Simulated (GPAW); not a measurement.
Records of electronic-structure calculations.

```cif
data_tatese
_symmetry_space_group_name_H-M 'P 1'
_symmetry_Int_Tables_number 1
_cell_length_a 3.5877
_cell_length_b 3.5877
_cell_length_c 21.4952
_cell_angle_alpha 90.000
_cell_angle_beta 90.000
_cell_angle_gamma 120.000
_cell_volume 239.61
loop_
_atom_site_label
_atom_site_type_symbol
_atom_site_fract_x
_atom_site_fract_y
_atom_site_fract_z
_atom_site_occupancy
Te1 Te 0.33333 0.66667 0.41870 1
Ta2 Ta 0.00000 0.00000 0.50732 1
Se3 Se 0.33333 0.66667 0.58130 1
_calc_subject '2H-TaSeTe monolayer: work function by functional and basis'
_calc_method 'GPAW, PAW setups; slab in vacuum (and 2 further levels or steps)'
_calc_program 'GPAW 26.7.0'
_calc_settings_of_one_run 'mode pw, cutoff 400 eV, PBE, k mesh (9, 9), fermi-dirac smearing, smearing width 0.05 eV, nbands 160, dipole on, probe 6.8 Å, vac 9 Å'
_calc_cost '10 runs, 7.1 min in all on 1 thread of AMD EPYC 9R14 (Zen 4), shared host (the runs of this entry)'
_calc_notes 'The relaxation of atoms and cell ran in a fully periodic cell without the dipole layer, so the atoms of this polar layer felt a small spurious field. The cell holds an odd number of electrons, so without spin polarisation it must come out metallic and without a moment, whatever its true state. The layer’s cell and atoms come from the relaxation; spin-orbit coupling and temperature are left out.'
_calc_work_function_upper_and_lower_face '5.160 and 4.921 eV'
_calc_dipole_along_the_normal '-0.0150 e Å'
```

[Logs are printed without paths, hosts, clocks, repeated set-up lines and the standing remarks that a program may print on its own settings, such as how far it seeks lower states.]

[Hosts, paths, dates, database ids (printed as entryN), source tags and the programs' standing remarks are cut or masked in the printed files.]
